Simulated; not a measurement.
# Converging the field response of a CaF2 (111) film, part 2 of 3

Aim: a convergence study of the equivalent conductor thickness of a CaF2 (111) film, with the cost of each setting.

Plane-wave DFT, PBE, built-in PAW (the session's first sound run).

So far, equivalent conductor thickness p/(ε₀AE) (Å): step 2 (run, setting first choice) 5.49; step 4 (run, box 25.9 Å) 5.48; step 5 (run, box 25.9 Å (run 2)) 5.49; step 6 (run, box 25.9 Å (run 3)) 5.82; step 7 (single point, box 25.9 Å (run 2)) 5.49.

## Step 8: Run, box 25.9 Å (run 4)

input.yaml reads:

```yaml
crystal:
  lattice:
    - [3.86080303, 0.0, 0.0]
    - [-1.93040151, 3.3435535, 0.0]
    - [0.0, 0.0, 25.8808311744]
  atoms:
    - { symbol: F, position: [0.66666667, 0.33333333, 0.3477477187] }
    - { symbol: Ca, position: [0.33333333, 0.66666667, 0.378198175] }
    - { symbol: F, position: [0.0, 0.0, 0.4086486312] }
    - { symbol: F, position: [0.33333333, 0.66666667, 0.4695495437] }
    - { symbol: Ca, position: [0.0, 0.0, 0.5] }
    - { symbol: F, position: [0.66666667, 0.33333333, 0.5304504563] }
    - { symbol: F, position: [0.0, 0.0, 0.5913513688] }
    - { symbol: Ca, position: [0.66666667, 0.33333333, 0.621801825] }
    - { symbol: F, position: [0.33333333, 0.66666667, 0.6522522813] }
kpoints:
  mp_grid: { grid: [6, 6, 1] }
hamiltonian:
  xc: pbe
scf:
  occupations: { method: fixed }
  convergence: { dr2_threshold: 1.0e-10 }
efield:
  axis: 3
  dipole_correction: true
  ramp_position: 0.97
  ramp_width: 0.06
  amplitude: 0.1
output:
  write_potential: true
  write_density: true
  volumetric_format: npy
```

Launch:

```
dft run input.yaml --threads 4 --pin off --max-ram 6144MiB --backend cpu --events-out ev --progress --plain --runs-dir out
```

Numbers of over 12 decimals in the logs are rounded to 6 here.

Log:

```text
[...]
Crystal: 9 atoms, lattice volume = 334.091 Å³
Basis set: ecut = 420 eV, 6591 PW (Γ)
Bands: 45, of which v1, the nominal top of the filled ones, is band 36 counted from 1 (35 counted from 0)
Symmetry: 6 space group operations
k-points: 7 of 36 (time reversal used)
[...]
k-point 0: bands = [... 32 lower, -4.1871, -4.0077, -3.9123, -3.9123, 2.6251, 3.1623, 3.7728, 4.3249, ... 5 higher]
  k-point 1: bands = [... 32 lower, -4.1998, -3.9650, -3.9504, -3.8955, 3.0244, 3.5741, 4.1637, 4.6272, ... 5 higher]
  k-point 2: bands = [... 32 lower, -4.0641, -4.0611, -3.9752, -3.7567, 3.9672, 4.4506, 4.5088, 4.7894, ... 5 higher]
  k-point 6: bands = [... 32 lower, -4.0469, -3.9922, -3.9233, -3.7509, 4.5680, 4.6853, 4.8108, 5.0301, ... 5 higher]
[key lines of the parts left out:]
SCF converged after 12 iterations
Free energy (F): -10318.853832 eV
Fermi energy:    -3.705683 eV
Dipole field:    D = 0.021206 V/Å  (p = 0.039152 e·Å, saw-weighted, corrected)
```

Wall time 1.5 s (4 threads of AMD EPYC 9R45, shared host); peak memory 0.67 GiB.

The dipole corresponds to a conductor 5.488 Å thick, +0.00 % from the first choice, at 0.41 times its CPU time.

## Step 9: Single point, box 25.9 Å (run 3)

Changes to input.yaml since step 8:

```diff
@@ -16,3 +16,3 @@
 kpoints:
-  mp_grid: { grid: [6, 6, 1] }
+  mp_grid: { grid: [24, 24, 1] }
 hamiltonian:
```

Log:

```text
[...]
Crystal: 9 atoms, lattice volume = 334.091 Å³
Basis set: ecut = 420 eV, 6591 PW (Γ)
Bands: 45, of which v1, the nominal top of the filled ones, is band 36 counted from 1 (35 counted from 0)
Symmetry: 6 space group operations
k-points: 61 of 576 (time reversal used)
[...]
k-point 0: bands = [... 32 lower, -4.1871, -4.0077, -3.9123, -3.9123, 2.6251, 3.1623, 3.7728, 4.3249, ... 5 higher]
  k-point 1: bands = [... 32 lower, -4.1888, -4.0008, -3.9156, -3.9147, 2.6519, 3.1901, 3.7978, 4.3492, ... 5 higher]
  k-point 2: bands = [... 32 lower, -4.1943, -3.9845, -3.9218, -3.9211, 2.7306, 3.2717, 3.8723, 4.4193, ... 5 higher]
  k-point 60: bands = [... 32 lower, -4.0469, -3.9922, -3.9233, -3.7509, 4.5680, 4.6853, 4.8108, 5.0301, ... 5 higher]
[key lines of the parts left out:]
SCF converged after 12 iterations
Free energy (F): -10318.853586 eV
Fermi energy:    -3.705699 eV
Dipole field:    D = 0.021205 V/Å  (p = 0.039152 e·Å, saw-weighted, corrected)
```

It took 9.8 s on 4 threads; peak memory 1.3 GiB; 38 s of CPU time.

The dipole corresponds to a conductor 5.488 Å thick, -0.00 % from the first choice, at 3.0 times its CPU time.

## Step 10: Run, box 17.9 Å

The cell differs from the one that the last finished run ended in (c 25.881 → 17.881 Å).

input.yaml, the sections that differ from step 9:

```yaml
crystal:
  lattice:
    - [3.86080303, 0.0, 0.0]
    - [-1.93040151, 3.3435535, 0.0]
    - [0.0, 0.0, 17.8808311744]
  atoms:
    - { symbol: F, position: [0.66666667, 0.33333333, 0.2796290593] }
    - { symbol: Ca, position: [0.33333333, 0.66666667, 0.3237032474] }
    - { symbol: F, position: [0.0, 0.0, 0.3677774356] }
    - { symbol: F, position: [0.33333333, 0.66666667, 0.4559258119] }
    - { symbol: Ca, position: [0.0, 0.0, 0.5] }
    - { symbol: F, position: [0.66666667, 0.33333333, 0.5440741881] }
    - { symbol: F, position: [0.0, 0.0, 0.6322225644] }
    - { symbol: Ca, position: [0.66666667, 0.33333333, 0.6762967526] }
    - { symbol: F, position: [0.33333333, 0.66666667, 0.7203709407] }
kpoints:
  mp_grid: { grid: [12, 12, 1] }
# hamiltonian, scf, efield, output: as in step 9
```

Log:

```text
[...]
Crystal: 9 atoms, lattice volume = 230.820 Å³
Basis set: ecut = 420 eV, 4535 PW (Γ)
Bands: 45, of which v1, the nominal top of the filled ones, is band 36 counted from 1 (35 counted from 0)
Symmetry: 6 space group operations
k-points: 19 of 144 (time reversal used)
[...]
k-point 0: bands = [... 32 lower, -2.3263, -2.1470, -2.0516, -2.0516, 4.4916, 5.0513, 5.9459, 6.9529, ... 5 higher]
  k-point 1: bands = [... 32 lower, -2.3335, -2.1238, -2.0612, -2.0605, 4.5986, 5.1575, 6.0613, 6.8692, ... 5 higher]
  k-point 2: bands = [... 32 lower, -2.3391, -2.1041, -2.0897, -2.0350, 4.8952, 5.4518, 6.3641, 6.7432, ... 5 higher]
  k-point 18: bands = [... 32 lower, -2.1862, -2.1312, -2.0626, -1.8902, 6.4282, 6.5454, 6.6706, 6.8899, ... 5 higher]
[key lines of the parts left out:]
SCF converged after 12 iterations
Free energy (F): -10318.854276 eV
Fermi energy:    -1.845141 eV
Dipole field:    D = 0.030692 V/Å  (p = 0.039150 e·Å, saw-weighted, corrected)
```

It took 2.1 s on 4 threads; peak memory 0.67 GiB; 8.1 s of CPU time.

The dipole corresponds to a conductor 5.488 Å thick, -0.00 % from the first choice, at 0.62 times its CPU time.

## Step 11: Run, box 21.9 Å

The cell differs from the one that the last finished run ended in (c 17.881 → 21.881 Å).

input.yaml, the sections that differ from step 10:

```yaml
crystal:
  lattice:
    - [3.86080303, 0.0, 0.0]
    - [-1.93040151, 3.3435535, 0.0]
    - [0.0, 0.0, 21.8808311744]
  atoms:
    - { symbol: F, position: [0.66666667, 0.33333333, 0.319914721] }
    - { symbol: Ca, position: [0.33333333, 0.66666667, 0.3559317768] }
    - { symbol: F, position: [0.0, 0.0, 0.3919488326] }
    - { symbol: F, position: [0.33333333, 0.66666667, 0.4639829442] }
    - { symbol: Ca, position: [0.0, 0.0, 0.5] }
    - { symbol: F, position: [0.66666667, 0.33333333, 0.5360170558] }
    - { symbol: F, position: [0.0, 0.0, 0.6080511674] }
    - { symbol: Ca, position: [0.66666667, 0.33333333, 0.6440682232] }
    - { symbol: F, position: [0.33333333, 0.66666667, 0.680085279] }
# kpoints, hamiltonian, scf, efield, output: as in step 10
```

Log:

```text
[...]
Crystal: 9 atoms, lattice volume = 282.455 Å³
Basis set: ecut = 420 eV, 5533 PW (Γ)
Bands: 45, of which v1, the nominal top of the filled ones, is band 36 counted from 1 (35 counted from 0)
Symmetry: 6 space group operations
k-points: 19 of 144 (time reversal used)
[...]
k-point 0: bands = [... 32 lower, -3.4269, -3.2474, -3.1521, -3.1521, 3.3872, 3.9251, 4.7474, 5.3234, ... 5 higher]
  k-point 1: bands = [... 32 lower, -3.4340, -3.2243, -3.1617, -3.1609, 3.4930, 4.0340, 4.8565, 5.3917, ... 5 higher]
  k-point 2: bands = [... 32 lower, -3.4397, -3.2048, -3.1902, -3.1354, 3.7872, 4.3349, 5.1657, 5.4972, ... 5 higher]
  k-point 18: bands = [... 32 lower, -3.2866, -3.2319, -3.1631, -2.9907, 5.3279, 5.4450, 5.5704, 5.7894, ... 5 higher]
[key lines of the parts left out:]
SCF converged after 12 iterations
Free energy (F): -10318.853531 eV
Fermi energy:    -2.945570 eV
Dipole field:    D = 0.025086 V/Å  (p = 0.039157 e·Å, saw-weighted, corrected)
```

Run time: 2.7 s. Hardware: 4 threads; peak memory 0.75 GiB; 10 s of CPU time.

The dipole corresponds to a conductor 5.489 Å thick, +0.01 % from the first choice, at 0.79 times its CPU time.

## Step 12: Run, box 33.9 Å

The cell differs from the one that the last finished run ended in (c 21.881 → 33.881 Å).

input.yaml, the sections that differ from step 11:

```yaml
crystal:
  lattice:
    - [3.86080303, 0.0, 0.0]
    - [-1.93040151, 3.3435535, 0.0]
    - [0.0, 0.0, 33.8808311744]
  atoms:
    - { symbol: F, position: [0.66666667, 0.33333333, 0.3836977887] }
    - { symbol: Ca, position: [0.33333333, 0.66666667, 0.4069582309] }
    - { symbol: F, position: [0.0, 0.0, 0.4302186732] }
    - { symbol: F, position: [0.33333333, 0.66666667, 0.4767395577] }
    - { symbol: Ca, position: [0.0, 0.0, 0.5] }
    - { symbol: F, position: [0.66666667, 0.33333333, 0.5232604423] }
    - { symbol: F, position: [0.0, 0.0, 0.5697813268] }
    - { symbol: Ca, position: [0.66666667, 0.33333333, 0.5930417691] }
    - { symbol: F, position: [0.33333333, 0.66666667, 0.6163022113] }
# kpoints, hamiltonian, scf, efield, output: as in step 11
```

Log:

```text
[...]
Crystal: 9 atoms, lattice volume = 437.361 Å³
Basis set: ecut = 420 eV, 8597 PW (Γ)
Bands: 45, of which v1, the nominal top of the filled ones, is band 36 counted from 1 (35 counted from 0)
Symmetry: 6 space group operations
k-points: 19 of 144 (time reversal used)
[...]
k-point 0: bands = [... 32 lower, -5.1689, -4.9895, -4.8942, -4.8942, 1.6441, 2.1802, 2.6115, 3.1977, ... 5 higher]
  k-point 1: bands = [... 32 lower, -5.1761, -4.9663, -4.9038, -4.9030, 1.7497, 2.2897, 2.7070, 3.3032, ... 5 higher]
  k-point 2: bands = [... 32 lower, -5.1817, -4.9469, -4.9323, -4.8775, 2.0434, 2.5924, 2.9904, 3.5772, ... 5 higher]
  k-point 18: bands = [... 32 lower, -5.0287, -4.9739, -4.9052, -4.7328, 3.5862, 3.7035, 3.8285, 4.0486, ... 5 higher]
[key lines of the parts left out:]
SCF converged after 12 iterations
Free energy (F): -10318.853602 eV
Fermi energy:    -4.687646 eV
Dipole field:    D = 0.016196 V/Å  (p = 0.039146 e·Å, saw-weighted, corrected)
```

The job ended after 4.2 s (4 threads; peak memory 0.96 GiB; 16 s of CPU time).

The dipole corresponds to a conductor 5.487 Å thick, -0.01 % from the first choice, at 1.2 times its CPU time.

## Step 13: Single point, box 25.9 Å (run 4)

input.yaml, the sections that differ from step 12:

```yaml
crystal:
  lattice:
    - [3.86080303, 0.0, 0.0]
    - [-1.93040151, 3.3435535, 0.0]
    - [0.0, 0.0, 25.8808311744]
  atoms:
    - { symbol: F, position: [0.66666667, 0.33333333, 0.3477477187] }
    - { symbol: Ca, position: [0.33333333, 0.66666667, 0.378198175] }
    - { symbol: F, position: [0.0, 0.0, 0.4086486312] }
    - { symbol: F, position: [0.33333333, 0.66666667, 0.4695495437] }
    - { symbol: Ca, position: [0.0, 0.0, 0.5] }
    - { symbol: F, position: [0.66666667, 0.33333333, 0.5304504563] }
    - { symbol: F, position: [0.0, 0.0, 0.5913513688] }
    - { symbol: Ca, position: [0.66666667, 0.33333333, 0.621801825] }
    - { symbol: F, position: [0.33333333, 0.66666667, 0.6522522813] }
efield:
  axis: 3
  dipole_correction: true
  ramp_position: 0.97
  ramp_width: 0.06
  amplitude: 0.005
# kpoints, hamiltonian, scf, output: as in step 12
```

Log:

```text
[...]
Crystal: 9 atoms, lattice volume = 334.091 Å³
Basis set: ecut = 420 eV, 6591 PW (Γ)
Bands: 45, of which v1, the nominal top of the filled ones, is band 36 counted from 1 (35 counted from 0)
Symmetry: 6 space group operations
k-points: 19 of 144 (time reversal used)
[...]
k-point 0: bands = [... 32 lower, -4.0862, -4.0862, -4.0234, -4.0234, 2.8304, 2.9844, 4.0669, 4.4239, ... 5 higher]
  k-point 1: bands = [... 32 lower, -4.0976, -4.0569, -4.0396, -4.0297, 2.9461, 3.0824, 4.1732, 4.5111, ... 5 higher]
  k-point 2: bands = [... 32 lower, -4.0890, -4.0499, -4.0346, -4.0219, 3.2611, 3.3603, 4.4738, 4.7143, ... 5 higher]
  k-point 18: bands = [... 32 lower, -4.0616, -4.0451, -3.9041, -3.8902, 4.6321, 4.6382, 4.9527, 4.9830, ... 5 higher]
[key lines of the parts left out:]
SCF converged after 12 iterations
Free energy (F): -10318.851737 eV
Fermi energy:    -3.815367 eV
Dipole field:    D = 0.001060 V/Å  (p = 0.001958 e·Å, saw-weighted, corrected)
```

It took 3.1 s on 4 threads; peak memory 0.79 GiB; 12 s of CPU time.

The dipole corresponds to a conductor 5.488 Å thick, -0.00 % from the first choice, at 0.91 times its CPU time.

## Step 14: Run, box 25.9 Å (run 5)

Changes to input.yaml since step 13:

```diff
@@ -27,3 +27,3 @@
   ramp_width: 0.06
-  amplitude: 0.005
+  amplitude: 0.03
 output:
```

Log:

```text
[...]
Crystal: 9 atoms, lattice volume = 334.091 Å³
Basis set: ecut = 420 eV, 6591 PW (Γ)
Bands: 45, of which v1, the nominal top of the filled ones, is band 36 counted from 1 (35 counted from 0)
Symmetry: 6 space group operations
k-points: 19 of 144 (time reversal used)
[...]
k-point 0: bands = [... 32 lower, -4.1052, -4.1001, -4.0035, -4.0035, 2.7978, 3.0146, 4.0361, 4.3996, ... 5 higher]
  k-point 1: bands = [... 32 lower, -4.1153, -4.0593, -4.0148, -4.0111, 2.9099, 3.1164, 4.1414, 4.4883, ... 5 higher]
  k-point 2: bands = [... 32 lower, -4.1091, -4.0344, -4.0294, -3.9970, 3.2156, 3.4038, 4.4419, 4.6924, ... 5 higher]
  k-point 18: bands = [... 32 lower, -4.0399, -4.0317, -3.9368, -3.8545, 4.6163, 4.6526, 4.9193, 5.0161, ... 5 higher]
[key lines of the parts left out:]
SCF converged after 12 iterations
Free energy (F): -10318.851909 eV
Fermi energy:    -3.797109 eV
Dipole field:    D = 0.006362 V/Å  (p = 0.011745 e·Å, saw-weighted, corrected)
```

The job ended after 3.2 s (4 threads; peak memory 0.81 GiB; 12 s of CPU time).

The dipole corresponds to a conductor 5.488 Å thick, -0.00 % from the first choice, at 0.93 times its CPU time.

## Step 15: Run, box 25.9 Å (run 6)

Changes to input.yaml since step 14:

```diff
@@ -27,3 +27,3 @@
   ramp_width: 0.06
-  amplitude: 0.03
+  amplitude: 0.3
 output:
```

Log:

```text
[...]
Crystal: 9 atoms, lattice volume = 334.091 Å³
Basis set: ecut = 420 eV, 6591 PW (Γ)
Bands: 45, of which v1, the nominal top of the filled ones, is band 36 counted from 1 (35 counted from 0)
Symmetry: 6 space group operations
k-points: 19 of 144 (time reversal used)
[...]
k-point 0: bands = [... 32 lower, -4.3433, -3.6909, -3.6240, -3.6240, 1.9723, 2.6226, 3.5525, 4.0750, ... 5 higher]
  k-point 1: bands = [... 32 lower, -4.3224, -3.6862, -3.6350, -3.6244, 2.0699, 2.7209, 3.6764, 4.1781, ... 5 higher]
  k-point 2: bands = [... 32 lower, -4.3357, -3.7051, -3.6673, -3.5803, 2.3520, 3.0064, 4.0106, 4.4549, ... 5 higher]
  k-point 18: bands = [... 32 lower, -4.2321, -3.7448, -3.6420, -3.4413, 4.4052, 4.4916, 4.5874, 4.8928, ... 5 higher]
[key lines of the parts left out:]
SCF converged after 13 iterations
Free energy (F): -10318.869353 eV
Fermi energy:    -3.405329 eV
Dipole field:    D = 0.063637 V/Å  (p = 0.117493 e·Å, saw-weighted, corrected)
```

The job ended after 3.4 s (4 threads; peak memory 0.82 GiB).

The dipole corresponds to a conductor 5.490 Å thick, +0.03 % from the first choice, at 1.0 times its CPU time.

## Step 16: Single point, box 25.9 Å (run 5)

Changes to input.yaml since step 15:

```diff
@@ -21,3 +21,3 @@
   occupations: { method: fixed }
-  convergence: { dr2_threshold: 1.0e-10 }
+  convergence: { dr2_threshold: 0.0001 }
 efield:
@@ -27,3 +27,3 @@
   ramp_width: 0.06
-  amplitude: 0.3
+  amplitude: 0.1
 output:
```

Log:

```text
[...]
Crystal: 9 atoms, lattice volume = 334.091 Å³
Basis set: ecut = 420 eV, 6591 PW (Γ)
Bands: 45, of which v1, the nominal top of the filled ones, is band 36 counted from 1 (35 counted from 0)
Symmetry: 6 space group operations
k-points: 19 of 144 (time reversal used)
[...]
k-point 0: bands = [... 32 lower, -4.1865, -4.0071, -3.9118, -3.9118, 2.6257, 3.1626, 3.7729, 4.3250, ... 5 higher]
  k-point 1: bands = [... 32 lower, -4.1937, -3.9839, -3.9213, -3.9206, 2.7313, 3.2721, 3.8725, 4.4194, ... 5 higher]
  k-point 2: bands = [... 32 lower, -4.1993, -3.9645, -3.9499, -3.8950, 3.0251, 3.5745, 4.1638, 4.6272, ... 5 higher]
  k-point 18: bands = [... 32 lower, -4.0463, -3.9917, -3.9228, -3.7503, 4.5680, 4.6852, 4.8111, 5.0305, ... 5 higher]
[key lines of the parts left out:]
SCF converged after 8 iterations
Free energy (F): -10318.853690 eV
Fermi energy:    -3.705155 eV
Dipole field:    D = 0.021195 V/Å  (p = 0.039133 e·Å, saw-weighted, corrected)
```

Run time: 2.9 s. Hardware: 4 threads; peak memory 0.81 GiB; 11 s of CPU time.

The dipole corresponds to a conductor 5.486 Å thick, -0.05 % from the first choice, at 0.86 times its CPU time.

## Step 17: Single point, box 25.9 Å (run 6)

Changes to input.yaml since step 16:

```diff
@@ -21,3 +21,3 @@
   occupations: { method: fixed }
-  convergence: { dr2_threshold: 0.0001 }
+  convergence: { dr2_threshold: 1.0e-06 }
 efield:
```

Log:

```text
[...]
Crystal: 9 atoms, lattice volume = 334.091 Å³
Basis set: ecut = 420 eV, 6591 PW (Γ)
Bands: 45, of which v1, the nominal top of the filled ones, is band 36 counted from 1 (35 counted from 0)
Symmetry: 6 space group operations
k-points: 19 of 144 (time reversal used)
[...]
k-point 0: bands = [... 32 lower, -4.1876, -4.0082, -3.9128, -3.9128, 2.6248, 3.1620, 3.7728, 4.3245, ... 5 higher]
  k-point 1: bands = [... 32 lower, -4.1948, -3.9850, -3.9224, -3.9216, 2.7304, 3.2715, 3.8724, 4.4189, ... 5 higher]
  k-point 2: bands = [... 32 lower, -4.2003, -3.9655, -3.9509, -3.8961, 3.0241, 3.5738, 4.1637, 4.6269, ... 5 higher]
  k-point 18: bands = [... 32 lower, -4.0474, -3.9927, -3.9238, -3.7514, 4.5677, 4.6850, 4.8106, 5.0300, ... 5 higher]
[key lines of the parts left out:]
SCF converged after 9 iterations
Free energy (F): -10318.853690 eV
Fermi energy:    -3.706232 eV
Dipole field:    D = 0.021204 V/Å  (p = 0.039148 e·Å, saw-weighted, corrected)
```

The job ended after 3 s (4 threads; peak memory 0.82 GiB; 11 s of CPU time).

The dipole corresponds to a conductor 5.488 Å thick, -0.01 % from the first choice, at 0.88 times its CPU time.

## Step 18: Run, box 25.9 Å (run 7)

Changes to input.yaml since step 17:

```diff
@@ -21,3 +21,3 @@
   occupations: { method: fixed }
-  convergence: { dr2_threshold: 1.0e-06 }
+  convergence: { dr2_threshold: 1.0e-08 }
 efield:
```

Log:

```text
[...]
Crystal: 9 atoms, lattice volume = 334.091 Å³
Basis set: ecut = 420 eV, 6591 PW (Γ)
Bands: 45, of which v1, the nominal top of the filled ones, is band 36 counted from 1 (35 counted from 0)
Symmetry: 6 space group operations
k-points: 19 of 144 (time reversal used)
[...]
k-point 0: bands = [... 32 lower, -4.1871, -4.0077, -3.9123, -3.9123, 2.6251, 3.1623, 3.7728, 4.3249, ... 5 higher]
  k-point 1: bands = [... 32 lower, -4.1943, -3.9845, -3.9218, -3.9211, 2.7306, 3.2717, 3.8724, 4.4193, ... 5 higher]
  k-point 2: bands = [... 32 lower, -4.1998, -3.9650, -3.9504, -3.8955, 3.0244, 3.5741, 4.1637, 4.6272, ... 5 higher]
  k-point 18: bands = [... 32 lower, -4.0469, -3.9922, -3.9233, -3.7509, 4.5680, 4.6853, 4.8108, 5.0301, ... 5 higher]
[key lines of the parts left out:]
SCF converged after 11 iterations
Free energy (F): -10318.853690 eV
Fermi energy:    -3.705702 eV
Dipole field:    D = 0.021205 V/Å  (p = 0.039151 e·Å, saw-weighted, corrected)
```

It took 3.1 s on 4 threads; peak memory 0.82 GiB; 12 s of CPU time.

The dipole corresponds to a conductor 5.488 Å thick, -0.00 % from the first choice, at 0.90 times its CPU time.

(Part 2 of 3 ends here.)

[Logs are printed without paths, hosts, clocks, repeated set-up lines and the standing remarks that a program may print on its own settings, such as how far it seeks lower states.]

[Hosts, paths, dates, database ids (printed as entryN), source tags and the programs' standing remarks are cut or masked in the printed files.]

[Maps of the electrostatic potential energy from the program leave out the sawtooth potential of an applied field or a dipole correction, so their vacuum need not be flat; planar profiles and work functions include it.]
